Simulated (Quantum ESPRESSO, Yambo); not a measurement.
# AlN (honeycomb monolayer): changed settings of a GW run in Yambo

What do changed inputs do to GW on AlN (honeycomb monolayer)?

Main program and level: Yambo 5.3.0; PBE and many-body steps on it, plane waves.

## (1) The starting structure

The cell holds 2 atoms: 1 Al and 1 N. Cell: a = 3.127 Å, b = 3.127 Å, c = 14.000 Å, α = 90.0°, β = 90.0°, γ = 120.0°. Vacuum lies along c.

Coordinates:

```
Al N
1.0
     3.12718    0.00000    0.00000
    -1.56359    2.70822    0.00000
     0.00000    0.00000   14.00000
Al N
1 1
Direct
  0.33333 0.66667 0.50000
  0.66667 0.33333 0.50000
```

The structure was relaxed with PBE. The runs that relaxed it are not among those shown.

## (2) Base

This step: Yambo 5.3.0; G0W0 on PBE, plane waves, norm-conserving pseudopotentials.

G0W0 replaces the xc potential by the self-energy, built once from these orbitals. Only a window of levels is corrected, while the sums run over the empty bands that the input names.

Contents of gw2.in:

```
HF_and_locXC
gw0
dyson
ppa
em1d
rim_cut
rim_w
RandQpts= 3000000
RandGvec= 100 RL
CUTGeo= "slab z"
RandGvecW= 9 RL
EXXRLvcs= 72 Ry
VXCRLvcs= 288 Ry
Chimod= "HARTREE"
% BndsRnXp
 1 | 77 |
%
NGsBlkXp= 9.5 Ry
% LongDrXp
 1 | 1 | 0 |
%
% GbndRnge
 1 | 77 |
%
DysSolver= "n"
ExtendOut
PPAPntXp= 27.21138 eV
% QPkrange
 19 | 19 | 3 | 6 |
 1 | 1 | 3 | 6 |
%
```

Launch:

```
> OMP_NUM_THREADS=1 mpirun -n 8 yambo -F gw2.in -J gw2 -C gw2 > gw2.log
```

Log:

```text
 Yambo, version 5.3.0

 [02] CORE Variables Setup
 =========================

  [... cell, symmetries and grids as in the set-up ...]

  [02.05] Energies & Occupations
  ==============================

  [X] === General ===
  [X] Electronic Temperature                        :  0.000000  0.000000 [eV K]
  [X] Bosonic    Temperature                        :  0.000000  0.000000 [eV K]
  [X] Finite Temperature mode                       : no
  [X] El. density                                   :  0.67472E+23 [cm-3]
  [X] Fermi Level                                   : -3.132213 [eV]

  [X] === Gaps and Widths ===
  [X] Conduction Band Min                           :  2.906608 [eV]
  [X] Valence Band Max                              :  0.000000 [eV]
  [X] Filled Bands                                  :   4
  [X] Empty Bands                                   :    5  161
  [X] Direct Gap                                    :  3.616364 [eV]
  [X] Direct Gap localized at k                     :  1
  [X] Indirect Gap                                  :  2.906608 [eV]
  [X] Indirect Gap between kpts                     :  19   1
  [X] Last valence band width                       :  1.221556 [eV]
  [X] 1st conduction band width                     :  3.104217 [eV]

 [03] Transferred momenta grid and indexing
 ==========================================

 IBZ Q-points                                      :  19
 BZ  Q-points                                      :  144

 K/Q-points units:
 rlu = crystal or reduced units; cc = cartesian coordinates; iku = interal k-units

 Q [ 1]         [rlu]:  0.000000  0.000000  0.000000
 Q [ 2]         [rlu]:  0.60293E-17  0.83333E-01   0.0000
 Q [ 3]         [rlu]:  0.12059E-16  0.16667       0.0000
 Q [ 4]         [rlu]:  0.18088E-16  0.25000       0.0000
 Q [ 5]         [rlu]:  0.24117E-16  0.33333       0.0000
 Q [ 6]         [rlu]:  0.30146E-16  0.41667       0.0000
 Q [ 7]         [rlu]: -0.36176E-16 -0.50000       0.0000
 Q [ 8]         [rlu]:  0.083333  0.083333  0.000000
 Q [ 9]         [rlu]:  0.083333  0.166667  0.000000
 Q [10]         [rlu]:  0.083333  0.250000  0.000000
     [... 7 further rows ...]
 Q [18]         [rlu]:  0.250000  0.333333  0.000000
 Q [19]         [rlu]:  0.333333  0.333333  0.000000

 [04] Coloumb potential Random Integration (RIM)
 ===============================================

 Performing RIM of v_slab

  [04.01] RIM initialization
  ==========================

  * Diagonal components only detected *

  8 x (sBL volume)        :  0.017223 [a.u.]
  sBZ random points       :  3000000
  Points outside the sBZ  :  24000829
  RL volume               :  0.310012 [a.u.]
  Integrated volume       :  0.310001 [a.u.]

  [04.02] RIM integrals
  =====================

  Gamma point sphere radius             :  0.024023 [a.u.]
  Points outside the sphere             :  2398884
  [Int_sBZ(q=0) 1/q^2]*(Vol_sBZ)^(-1/3) =:  6.946042
                                 should be <:  7.795600

  Summary of Coulomb integrals for non-metallic bands |Q|[au] RIM/Bare

  Q [1] 0.100000E-4 0.891021 * Q [2] 0.102310 0.796960
  Q [8] 0.177205 0.933211 * Q [3] 0.204619 0.957449
  Q [9] 0.270686 0.988528 * Q [4] 0.306929 0.996262
  Q [13] 0.354411 1.001460 * Q [10] 0.368882 1.002368
  Q [5] 0.409238 1.003857 * Q [14] 0.445957 1.004362
  Q [11] 0.468841 1.004455 * Q [6] 0.511548 1.004349
  Q [17] 0.531616 1.004214 * Q [15] 0.541371 1.004151
  Q [12] 0.569636 1.003934 * Q [7] 0.613857 1.003459
  Q [18] 0.622325 1.003483 * Q [16] 0.638923 1.003350
  Q [19] 0.708822 1.002807
  Non-periodic chartesian directions : none
  Optical renormalization            :  26.45617 [au]
  Polarizability dimension           : length

 [05] Coloumb potential CutOffslab
 =================================

 Cut directionsZ
 Slab Cutoff:Z
 Symmetry test passed : yes

 [06] Dipoles
 ============

  [06.01] Setup: observables and procedures
  =========================================

 [07] Dynamic Dielectric Matrix (PPA)
 ====================================

[...]
<3|nlXC|3> = -19.22672  0.15175E-17 <3|lXC|3> = -13.87704 -0.47204E-16
 <4|nlXC|4> = -19.03998 -0.10852E-16 <4|lXC|4> = -15.13171  0.56645E-15
 <5|nlXC|5> = -2.615925  0.96949E-18 <5|lXC|5> = -6.808353  0.24516E-31
 <6|nlXC|6> = -4.388834  0.12482E-18 <6|lXC|6> = -9.320350  0.94408E-16

  [08.01] Hartree-Fock occupations report
  =======================================

  [Hartree-Fock] === General ===
  [Hartree-Fock] Electronic Temperature             :  0.000000  0.000000 [eV K]
  [Hartree-Fock] Bosonic    Temperature             :  0.000000  0.000000 [eV K]
  [Hartree-Fock] Finite Temperature mode            : no
  [Hartree-Fock] El. density                        :  0.67472E+23 [cm-3]
  [Hartree-Fock] Fermi Level                        : -3.132213 [eV]

  [Hartree-Fock] === Gaps and Widths ===
  [Hartree-Fock] Conduction Band Min                :  3.166891 [eV]
  [Hartree-Fock] Valence Band Max                   : -0.092198 [eV]
  [Hartree-Fock] Filled Bands                       :   4
  [Hartree-Fock] Empty Bands                        :    5  161
  [Hartree-Fock] Direct Gap                         :  3.932922 [eV]
  [Hartree-Fock] Direct Gap localized at k          :  2
  [Hartree-Fock] Indirect Gap                       :  3.259090 [eV]
  [Hartree-Fock] Indirect Gap between kpts          :  18   2
  [Hartree-Fock] Last valence band width            :  4.924103 [eV]
  [Hartree-Fock] 1st conduction band width          :  7.036362 [eV]

 [09] Dyson equation: Newton solver
 ==================================

  [09.01] RIM-W interpolation
  ===========================

  [WARNING] RIM-W works only for 2D semiconductors with slab cutoff
  Found compatible q grid: 2D
  q_min[ 1 ]:  0.83333E-01  0.41289E-11   0.0000     [rlu]
   0.083333  0.041667  0.000000 [iku]
  q_min[ 2 ]:  0.60293E-17  0.83333E-01   0.0000     [rlu]
   0.30771E-11  0.83333E-01   0.0000     [iku]
  G-vectors :   9
  G-vectors loaded:   63
  Number of interpolated frequencies:  2

  Evaluating coefficients q = 0
  Evaluating coefficients q = 0

  [09.02] RIM-W integrals
  =======================

  8 x (sBL volume)        :  0.017223 [a.u.]
  sBZ random points       :  3000000
  Points outside the sBZ  :  24000829
  RL volume               :  0.310012 [a.u.]
  Integrated volume       :  0.310001 [a.u.]

  [09.03] RIM integrals
  =====================

  Comparison between head Wc = W - v averages: < Wc > [au] RIM-W/RIM

   < -Wc [Q = 1] > 0.670429E-2 0.442498E-5 * < -Wc [Q = 2] > 0.002505 0.002464
   < -Wc [Q = 3] > 0.688195E-3 0.682963E-3 * < -Wc [Q = 4] > 0.269884E-3 0.267899E-3
   < -Wc [Q = 5] > 0.129855E-3 0.129110E-3 * < -Wc [Q = 6] > 0.713938E-4 0.710723E-4
   < -Wc [Q = 7] > 0.429032E-4 0.427453E-4 * < -Wc [Q = 8] > 0.929832E-3 0.923191E-3
   < -Wc [Q = 9] > 0.366205E-3 0.363650E-3 * < -Wc [Q = 10] > 0.170632E-3 0.169659E-3
   < -Wc [Q = 11] > 0.909580E-4 0.905519E-4 * < -Wc [Q = 12] > 0.533717E-4 0.531786E-4
   < -Wc [Q = 13] > 0.189701E-3 0.188677E-3 * < -Wc [Q = 14] > 0.104877E-3 0.104456E-3
   < -Wc [Q = 15] > 0.622906E-4 0.620977E-4 * < -Wc [Q = 16] > 0.392468E-4 0.391504E-4
   < -Wc [Q = 17] > 0.658965E-4 0.657096E-4 * < -Wc [Q = 18] > 0.428353E-4 0.427464E-4
   < -Wc [Q = 19] > 0.298412E-4 0.298009E-4

  Comparison between head Wc = W - v averages: < Wc > [au] RIM-W/RIM

   < -Wc [G = 1,G`=0] > 0.670429E-2 0.442498E-5 * < -Wc [G = 2,G`=0] >-0.472597E-3  0.00000
   < -Wc [G = 3,G`=0] >-0.472597E-3  0.00000 * < -Wc [G = 4,G`=0] > 0.197793E-4  0.00000
   < -Wc [G = 5,G`=0] > 0.197793E-4  0.00000 * < -Wc [G = 6,G`=0] >-0.122913E-4  0.00000
   < -Wc [G = 7,G`=0] >-0.122913E-4  0.00000 * < -Wc [G = 8,G`=0] >-0.132096E-6  0.00000
   < -Wc [G = 9,G`=0] >-0.132096E-6  0.00000

 [10] G0W0 (W PPA)
 =================

 [  GW  ] Bands range     :    1   77
 [GW/PPA] G damping       :  0.100000 [eV]

 QP @ state[ 1 ] K range:  1  1
 QP @ state[ 1 ] b range:   3   6
 QP @ state[ 2 ] K range:  19  19
 QP @ state[ 2 ] b range:   3   6

  Sc/G bands                                       :    1   77
  Sc/G damping                                     :  0.100000 ev
  Sc bands terminator                              : no
  Sx RL components                                 :   8177

  QP @ state[ 1 ] K range                          :  1  1
  QP @ state[ 1 ] b range                          :   3   6
  QP @ state[ 2 ] K range                          :  19  19
  QP @ state[ 2 ] b range                          :   3   6
  GF energies kind                                 : Perdew, Burke & Ernzerhof(X)+Perdew, Burke & Ernzerhof(C)
  GF WF`s kind                                     : Perdew, Burke & Ernzerhof(X)+Perdew, Burke & Ernzerhof(C)
  Xs energies kind                                 : Perdew, Burke & Ernzerhof(X)+Perdew, Burke & Ernzerhof(C)
  Xs WF`s kind                                     : Perdew, Burke & Ernzerhof(X)+Perdew, Burke & Ernzerhof(C)

 [14] Game Over & Game summary
```

It took 5.8 min on 8 MPI ranks of Arm Neoverse V1, shared host; peak memory 4.6 GiB; 47 min of CPU time.

Numbers from this step:

* G0W0 gap on the points computed: 5.081 eV
* starting gap on the mesh: 2.907 eV
* k of the valence top: 0.3333, 0.3333, 0
* k of the conduction bottom: 0, 0, 0
* least direct G0W0 gap on the computed points: 5.687 eV
* Z at the valence top: 0.7899
* Z at the conduction bottom: 0.8659

The gap on the mesh goes from 2.91 eV to 5.08 eV, a correction of +2.17 eV.

## (3) Field direction

gw6.in, as its differences from gw2.in of step 2:

```diff
@@ -19,3 +19,3 @@
 % LongDrXp
- 1 | 1 | 0 |
+ 1 | 0 | 0 |
 %
```

Launch:

```
> OMP_NUM_THREADS=1 mpirun -n 8 yambo -F gw6.in -J gw6 -C gw6 > gw6.log
```

Log:

```text
 Yambo, version 5.3.0

 [02] CORE Variables Setup
 =========================

  [... cell, symmetries and grids as in the set-up ...]

  [02.05] Energies & Occupations
  ==============================

  [X] === General ===
  [X] Electronic Temperature                        :  0.000000  0.000000 [eV K]
  [X] Bosonic    Temperature                        :  0.000000  0.000000 [eV K]
  [X] Finite Temperature mode                       : no
  [X] El. density                                   :  0.67472E+23 [cm-3]
  [X] Fermi Level                                   : -3.132213 [eV]

  [X] === Gaps and Widths ===
  [X] Conduction Band Min                           :  2.906608 [eV]
  [X] Valence Band Max                              :  0.000000 [eV]
  [X] Filled Bands                                  :   4
  [X] Empty Bands                                   :    5  161
  [X] Direct Gap                                    :  3.616364 [eV]
  [X] Direct Gap localized at k                     :  1
  [X] Indirect Gap                                  :  2.906608 [eV]
  [X] Indirect Gap between kpts                     :  19   1
  [X] Last valence band width                       :  1.221556 [eV]
  [X] 1st conduction band width                     :  3.104217 [eV]

 [03] Transferred momenta grid and indexing
 ==========================================

 IBZ Q-points                                      :  19
 BZ  Q-points                                      :  144

 K/Q-points units:
 rlu = crystal or reduced units; cc = cartesian coordinates; iku = interal k-units

 Q [ 1]         [rlu]:  0.000000  0.000000  0.000000
 Q [ 2]         [rlu]:  0.60293E-17  0.83333E-01   0.0000
 Q [ 3]         [rlu]:  0.12059E-16  0.16667       0.0000
[...]
< -Wc [Q = 1] > 0.670429E-2 0.442498E-5 * < -Wc [Q = 2] > 0.002505 0.002464
   < -Wc [Q = 3] > 0.688195E-3 0.682963E-3 * < -Wc [Q = 4] > 0.269884E-3 0.267899E-3
   < -Wc [Q = 5] > 0.129855E-3 0.129110E-3 * < -Wc [Q = 6] > 0.713938E-4 0.710723E-4
[...]
< -Wc [Q = 15] > 0.622906E-4 0.620977E-4 * < -Wc [Q = 16] > 0.392468E-4 0.391504E-4
   < -Wc [Q = 17] > 0.658965E-4 0.657096E-4 * < -Wc [Q = 18] > 0.428353E-4 0.427464E-4
   < -Wc [Q = 19] > 0.298412E-4 0.298009E-4

  Comparison between head Wc = W - v averages: < Wc > [au] RIM-W/RIM

   < -Wc [G = 1,G`=0] > 0.670429E-2 0.442498E-5 * < -Wc [G = 2,G`=0] >-0.472597E-3  0.00000
   < -Wc [G = 3,G`=0] >-0.472597E-3  0.00000 * < -Wc [G = 4,G`=0] > 0.197793E-4  0.00000
   < -Wc [G = 5,G`=0] > 0.197793E-4  0.00000 * < -Wc [G = 6,G`=0] >-0.122913E-4  0.00000
   < -Wc [G = 7,G`=0] >-0.122913E-4  0.00000 * < -Wc [G = 8,G`=0] >-0.132096E-6  0.00000
   < -Wc [G = 9,G`=0] >-0.132096E-6  0.00000

 [10] G0W0 (W PPA)
 =================

 [  GW  ] Bands range     :    1   77
 [GW/PPA] G damping       :  0.100000 [eV]

 QP @ state[ 1 ] K range:  1  1
 QP @ state[ 1 ] b range:   3   6
 QP @ state[ 2 ] K range:  19  19
 QP @ state[ 2 ] b range:   3   6

  Sc/G bands                                       :    1   77
  Sc/G damping                                     :  0.100000 ev
  Sc bands terminator                              : no
  Sx RL components                                 :   8177

  QP @ state[ 1 ] K range                          :  1  1
  QP @ state[ 1 ] b range                          :   3   6
  QP @ state[ 2 ] K range                          :  19  19
  QP @ state[ 2 ] b range                          :   3   6
  GF energies kind                                 : Perdew, Burke & Ernzerhof(X)+Perdew, Burke & Ernzerhof(C)
  GF WF`s kind                                     : Perdew, Burke & Ernzerhof(X)+Perdew, Burke & Ernzerhof(C)
  Xs energies kind                                 : Perdew, Burke & Ernzerhof(X)+Perdew, Burke & Ernzerhof(C)
  Xs WF`s kind                                     : Perdew, Burke & Ernzerhof(X)+Perdew, Burke & Ernzerhof(C)

 [14] Game Over & Game summary
```

The job ended after 4.9 min (8 MPI ranks; peak memory 4.6 GiB).

This step gave:

```yaml
g0w0_gap_on_the_points_computed: 5.081 eV
starting_gap_on_the_mesh: 2.907 eV
k_of_the_valence_top: 0.3333, 0.3333, 0
k_of_the_conduction_bottom: 0, 0, 0
least_direct_g0w0_gap_on_the_computed_points: 5.687 eV
z_at_the_valence_top: 0.7899
z_at_the_conduction_bottom: 0.8659
```

Against G0W0 in Yambo (12×12×1 mesh, 77 bands, screening to 129.3 eV, Godby-Needs plasmon pole), the gap moves by +0.000 eV.

(Part 1 of 2 ends here.)

[Paths, hosts, dates, memory and timing lines, banners, echoed tables and standing remarks are left out of the program output.]

[Logs are printed without paths, hosts, clocks, repeated set-up lines and the standing remarks that a program may print on its own settings, such as how far it seeks lower states.]

[Runs of the session that timed out or met a known fault of the program may be left out.]

[Hosts, paths, dates, database ids (printed as entryN), source tags and the programs' standing remarks are cut or masked in the printed files.]

[This study's Quantum ESPRESSO runs used version 7.5.]
